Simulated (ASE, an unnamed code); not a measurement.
# Structural relaxation of C(100)/Li2S(111) interface (159 atoms)

Wanted: the relaxed structure of C(100)/Li2S(111) interface (159 atoms) and its electronic structure.

Method: Kohn-Sham DFT, RPBE, PAW (set soft_2), plane waves, in the unnamed code.

## Step 1: The starting structure

The cell holds 159 atoms: 96 C, 21 S and 42 Li. Its edges and angles: a = 14.632 Å, b = 7.064 Å, c = 16.477 Å, α = 90.0°, β = 90.0°, γ = 104.0°. It derives from C and Li2S. Diamond-structure C(100), 3 repeat layers, 16 surface cells, strained -0.51 and -0.99 %; antifluorite-type Li2S(111), 3 layers, 7 cells, +0.51 and +1.01 %; outer planes 1.87 Å apart and 1.93 Å at the second interface of the periodic stack; not relaxed, displaced by a Gaussian of 0.02 Å. Regions: C, 96 atoms (96 C); Li2S, 63 atoms (21 S and 42 Li).

Before any run, some limits are plain. The host structure and its lattice constant were typed by rule, without a check against the phase diagram.

## Step 2: Single point at the start

A single point comes first, to see the forces before anything moves.

Contents of input.yaml:

```yaml
crystal:
  lattice:
    - [14.6324, 0.0, 0.0]
    - [-1.7049, 6.85476, 0.0]
    - [0.0, 0.0, 16.4769]
  atoms:
    - { symbol: C, position: [0.00113, 0.00125, 0.00124] }
    - { symbol: C, position: [0.94158, 0.34849, 0.05474] }
    - { symbol: C, position: [0.99909, 0.24854, 0.10772] }
    - { symbol: C, position: [0.9361, 0.09493, 0.16184] }
    [... 149 atom lines left out ...]
    - { symbol: S, position: [0.00441, 0.93246, 0.63364] }
    - { symbol: Li, position: [0.00393, 0.59551, 0.58421] }
    - { symbol: Li, position: [0.00327, 0.26416, 0.68271] }
    - { symbol: S, position: [0.00511, 0.26176, 0.83301] }
    - { symbol: Li, position: [0.00408, 0.9304, 0.78201] }
    - { symbol: Li, position: [0.00288, 0.59671, 0.88396] }
kpoints:
  mp_grid: { grid: [1, 2, 1] }
hamiltonian:
  xc: rpbe
scf:
  occupations: { method: gaussian, width: 0.05 }
output:
  forces: true
  stress: true
  populations: true
  dos:
    method: { smearing: { sigma: 0.08 } }
    de: 0.1
    projected:
      site_lists:
        C: [C]
        Li: [Li]
        S: [S]
        Li2S: [96, 97, 98, 99, 100, 101, 102, 103, 104, 105, 106, 107, 108, 109, 110, 111, 112, 113, 114, 115, 116, 117, 118, 119, 120, 121, 122, 123, 124, 125, 126, 127, 128, 129, 130, 131, 132, 133, 134, 135, 136, 137, 138, 139, 140, 141, 142, 143, 144, 145, 146, 147, 148, 149, 150, 151, 152, 153, 154, 155, 156, 157, 158]
  eigenvalues: true
```

Command:

```
dft run input.yaml --threads 4 --pin off --max-ram 8192MiB --backend cpu --events-out ev --progress --plain --runs-dir out
```

Elapsed: 74 s, on 4 threads of Intel Xeon 6975P-C (Granite Rapids), shared host; peak memory 5.1 GiB.

The program notes that it cut back its work space to fit the memory limit.

Numbers from this run:

| Quantity | Value |
| --- | --- |
| free energy | -51820.3819 eV |
| free energy per atom | -325.9144 eV/atom |
| SCF cycles | 15 |
| pressure | -0.4726 GPa |
| r.m.s. force component | 1.019 eV/Å |
| longest force | 3.681 eV/Å |
| Fermi energy | 5.631 eV |
| levels partly filled by over 2 per cent | 8 |
| spilling of the projection | 0.007788 |

The r.m.s. force component of 1.0 eV/Å and the pressure of -0.47 GPa set the starting point.

Length of the force by element:

```tsv
element	coordination	atoms	mean length of the force (eV/Å)	spread	least	most
C	all	96	2.12	0.749	0.414	3.68
Li	all	42	0.237	0.0816	0.082	0.381
S	all	21	0.497	0.282	0.156	0.981
```

## Step 3: Relaxation

The atoms are relaxed in the fixed cell, aiming at the force tolerance of the input.

input.yaml, the sections that differ from step 2:

```yaml
output:
  forces: true
relax:
  f_tol: 0.05
  max_steps: 116
# crystal, kpoints, hamiltonian, scf: as in step 2
```

Run time: 15 min. Hardware: 4 threads; peak memory 4.7 GiB.

Relaxation path (22 of 25):

```tsv
step	energy less that of the first step (eV)	largest force component (eV/Å)
1	0.0000	3.5466
2	-5.2132	1.8646
3	-9.5039	2.1353
4	-17.1338	2.8761
6	-31.5528	7.3879
7	-35.8532	2.0130
8	-37.4631	1.6604
9	-38.1087	0.9605
10	-38.4507	0.7325
11	-38.6569	0.9922
12	-38.9044	1.1379
14	-39.2649	0.3375
15	-39.3177	0.2261
16	-39.3324	0.2011
17	-39.3415	0.0937
18	-39.3514	0.0707
19	-39.3644	0.1823
20	-39.3703	0.2239
22	-39.4020	0.1004
23	-39.4078	0.1260
24	-39.4103	0.0529
25	-39.4118	0.0248
```

The atoms that moved most (Å):

```tsv
atom	dx	dy	dz	length
S112	-0.066	0.060	0.980	0.984
C96	0.842	-0.307	-0.172	0.913
C72	0.797	-0.304	-0.201	0.876
C73	0.796	-0.297	0.203	0.873
C25	0.784	-0.318	0.183	0.865
C48	0.778	-0.290	-0.229	0.861
C37	0.779	-0.322	0.171	0.860
C61	0.794	-0.277	0.154	0.855
```

The relaxation changed the energy by -248 meV/atom, and atoms moved by 0.48 Å r.m.s., 0.98 Å at most.

## Step 4: Distances and neighbours after relaxation

Density 2.13 g/cm³, 10.39 Å³ an atom.

Pair distribution functions g(r), in bins of 0.2 Å:

```tsv
r (Å)	total	C-C	C-Li	C-S	Li-Li	Li-S	S-S
1.30	0.30	0.83	0.00	0.00	0.00	0.00	0.00
1.50	3.05	8.34	0.00	0.00	0.00	0.00	0.00
1.70	0.59	1.56	0.00	0.10	0.00	0.00	0.00
1.90	0.00	0.00	0.00	0.00	0.00	0.00	0.00
2.10	0.04	0.00	0.11	0.00	0.00	0.00	0.00
2.30	1.46	3.21	0.15	0.00	0.00	3.50	0.00
2.50	3.10	5.49	0.21	0.00	0.11	14.71	0.00
2.70	1.35	2.69	0.20	0.04	3.98	0.31	0.00
2.90	1.78	3.79	0.10	0.04	5.11	0.08	0.00
3.10	0.65	1.32	0.33	0.27	0.31	0.00	0.00
3.30	0.23	0.23	0.30	0.21	0.21	0.07	0.00
3.50	0.92	2.03	0.37	0.34	0.06	0.06	0.00
3.70	0.98	1.94	0.36	0.60	0.71	0.05	0.63
3.90	1.50	2.58	0.35	0.45	3.58	0.05	6.95
4.10	1.03	0.84	0.39	0.48	4.83	0.09	10.39
4.30	1.17	2.50	0.45	0.39	0.25	0.32	0.49
4.50	1.29	2.52	0.51	0.42	0.18	1.82	0.15
4.70	1.66	2.02	0.56	0.72	0.73	8.12	0.41
4.90	0.96	1.20	0.49	0.47	2.41	1.77	0.12
5.10	0.97	1.82	0.54	0.48	0.58	0.26	0.00
5.30	0.83	1.46	0.56	0.59	0.19	0.13	0.00
5.50	0.85	1.38	0.67	0.48	0.59	0.05	0.69
5.70	1.22	2.09	0.70	0.58	1.18	0.14	2.85
5.90	0.67	0.67	0.75	0.74	0.30	0.57	0.09
6.10	1.04	1.15	0.74	0.77	1.07	2.67	0.08
6.30	1.33	1.45	0.78	0.76	2.90	3.40	0.07
6.50	0.95	1.19	0.76	0.72	1.93	0.34	0.21
6.70	1.16	1.92	0.85	0.72	0.76	0.12	0.60
```

## Step 5: Single point at the relaxed geometry

One more single point at the end of the walk gives the fuller output and checks the residual forces.

Contents of input.yaml:

```yaml
crystal:
  lattice:
    - [14.6324, 0.0, 0.0]
    - [-1.7049, 6.85476, 0.0]
    - [0.0, 0.0, 16.4769]
  atoms:
    - { symbol: C, position: [0.01268, 0.01147, 0.99373] }
    - { symbol: C, position: [0.95877, 0.34777, 0.05591] }
    - { symbol: C, position: [0.01798, 0.24902, 0.11007] }
    - { symbol: C, position: [0.96201, 0.09691, 0.15935] }
    [... 149 atom lines left out ...]
    - { symbol: S, position: [0.97162, 0.93273, 0.6375] }
    - { symbol: Li, position: [0.97638, 0.60372, 0.59022] }
    - { symbol: Li, position: [0.97695, 0.27355, 0.67531] }
    - { symbol: S, position: [0.98369, 0.2737, 0.81575] }
    - { symbol: Li, position: [0.99215, 0.94747, 0.77851] }
    - { symbol: Li, position: [0.00297, 0.57647, 0.88613] }
kpoints:
  mp_grid: { grid: [1, 2, 1] }
hamiltonian:
  xc: rpbe
scf:
  occupations: { method: gaussian, width: 0.05 }
output:
  forces: true
  stress: true
  populations: true
  dos:
    method: { smearing: { sigma: 0.1 } }
    de: 0.1
    projected:
      site_lists:
        C: [C]
        Li: [Li]
        S: [S]
        Li2S: [96, 97, 98, 99, 100, 101, 102, 103, 104, 105, 106, 107, 108, 109, 110, 111, 112, 113, 114, 115, 116, 117, 118, 119, 120, 121, 122, 123, 124, 125, 126, 127, 128, 129, 130, 131, 132, 133, 134, 135, 136, 137, 138, 139, 140, 141, 142, 143, 144, 145, 146, 147, 148, 149, 150, 151, 152, 153, 154, 155, 156, 157, 158]
  eigenvalues: true
  write_density: true
  write_potential: true
  volumetric_format: npy
```

The job ended after 1.7 min (4 threads; peak memory 5.1 GiB; 6.3 min of CPU time).

Numbers from this run:

* free energy: -51859.7937 eV
* free energy per atom: -326.1622 eV/atom
* SCF cycles: 16
* pressure: 6.222 GPa
* r.m.s. force component: 0.0057 eV/Å
* longest force: 0.03026 eV/Å
* Fermi energy: 6.109 eV
* levels partly filled by over 2 per cent: 3
* spilling of the projection: 0.008121

Löwdin charges by element (they lack the spilled electrons, 0.032 e an atom on average):

```tsv
element	coordination	atoms	mean charge (e)	spread	least	most
C	all	96	0.0052	0.0655	-0.356	0.0626
Li	all	42	0.655	0.0119	0.639	0.676
S	all	21	-1.09	0.187	-1.17	-0.263
```

By region:

```tsv
region	atoms	mean length of the force (eV/Å)
C	96	0.009
Li2S	63	0.005
```

States in the cell by windows of 1 eV, zero at the Fermi level; the larger projections on atomic orbitals stand beside the total:

```tsv
from (eV)	to (eV)	total	C p	Li2S	S p	C s	S s
-18	-17	13.3	5.5	0.0	0.0	7.6	0.0
-17	-16	12.8	5.4	0.2	0.0	7.2	0.1
-16	-15	16.8	7.4	0.2	0.0	9.1	0.2
-15	-14	12.2	5.2	0.3	0.0	6.7	0.3
-14	-13	13.3	6.4	0.4	0.0	6.5	0.4
-13	-12	20.6	13.0	0.3	0.0	7.3	0.2
-12	-11	47.3	10.4	32.0	0.0	4.6	27.0
-11	-10	27.6	14.1	7.8	0.0	5.5	7.1
-10	-9	21.8	17.2	0.2	0.0	4.3	0.1
-9	-8	21.2	18.1	0.2	0.1	2.9	0.1
-8	-7	32.3	28.1	0.3	0.2	3.6	0.1
-7	-6	33.7	30.6	0.5	0.3	2.4	0.1
-6	-5	30.7	28.3	0.6	0.5	1.6	0.1
-5	-4	35.4	32.9	0.8	0.6	1.5	0.0
-4	-3	27.3	16.7	9.9	8.0	0.6	0.1
-3	-2	64.6	18.0	44.5	38.6	1.1	0.5
-2	-1	64.5	11.2	50.5	48.8	1.2	0.2
-1	0	25.6	9.5	14.5	14.2	1.1	0.1
0	1	18.3	14.5	1.3	1.1	1.9	0.0
1	2	15.9	13.0	1.0	0.7	1.3	0.1
2	3	2.0	0.2	1.0	0.3	0.1	0.2
3	4	5.9	0.8	1.1	0.2	0.4	0.1
4	5	27.5	7.3	6.8	1.2	2.7	1.2
```

Between -26 and -18 eV lie 31 more states.

The stored curve holds about 552 of the 636 electrons; the rest, give or take the few that broadening carries across the Fermi level, lie in deeper levels below its range.

The levels nearest the highest filled one (over half full), pooled over k-points and spins:

```tsv
level less the highest filled one (eV)	occupation
-0.453	2
-0.395	2
-0.343	2
-0.247	2
-0.178	2
0	1.26
0.0261	0.681
0.0773	0.063
0.228	0
0.256	0
0.264	0
0.365	0
```

Planar average of the electrostatic potential energy along the normal, with the Fermi level as zero, after a running mean with a triangular window 4 Å wide at its base:

```tsv
height (Å)	potential energy (eV)
0.0	-7.40
0.4	-9.60
1.0	-11.50
1.4	-12.10
1.9	-12.27
2.3	-12.26
2.7	-12.25
3.3	-11.82
3.7	-10.83
4.3	-8.25
4.7	-5.66
5.1	-3.22
5.6	-1.14
6.0	-0.69
6.6	-1.24
7.0	-1.84
7.4	-2.04
8.0	-1.63
8.4	-1.11
8.9	-0.84
9.3	-1.17
9.7	-1.75
10.3	-2.30
10.7	-2.27
11.3	-1.64
11.7	-1.08
12.1	-0.81
12.6	-1.11
13.0	-1.59
13.6	-1.97
14.0	-1.84
14.4	-1.45
15.0	-1.32
15.4	-2.01
15.9	-4.22
16.3	-6.58
```

Mean Löwdin charges: C +0.01, Li +0.66, S -1.09 e (they miss 0.81 % of the electrons, so they add up to more than the cell's charge). Within 0.4 eV of the Fermi level the largest share is C p (70 % of the projected weight).

## Step 6: Summary of results

| Quantity | Value |
| --- | --- |
| energy change in the relaxation | -247.9 meV/atom |
| r.m.s. displacement | 0.482 Å |
| largest displacement | 0.984 Å |
| free energy per atom | -326.1622 eV/atom |
| density | 2.128 g/cm³ |
| pressure | 6.222 GPa |
| r.m.s. force component | 0.0057 eV/Å |
| wall time of the 3 DFT runs | 18 min |

**Reading.** Relaxation lowers the energy by 248 meV/atom and moves atoms by 0.48 Å r.m.s.; the r.m.s. force component goes from 1.0 to 0.0057 eV/Å, the pressure goes from -0.47 to 6.2 GPa. First to last step the energy falls by 39.412 eV; the largest move, 0.98 Å, is that of S112. 3 levels are partly filled, by over 2 % (on the run's k-points): no clear gap opens at this level. Levels of broken or missing bonds inside a gap of the host would look the same.

What to keep in mind: The stress is far from hydrostatic: its diagonal is 3.8, 9.8, 5.1 GPa, compression counted positive. The pressure of 6.2 GPa shows the cell to be compressed for this functional.

[Logs are printed without paths, hosts, clocks, repeated set-up lines and the standing remarks that a program may print on its own settings, such as how far it seeks lower states.]

[Hosts, paths, dates, database ids (printed as entryN), source tags and the programs' standing remarks are cut or masked in the printed files.]
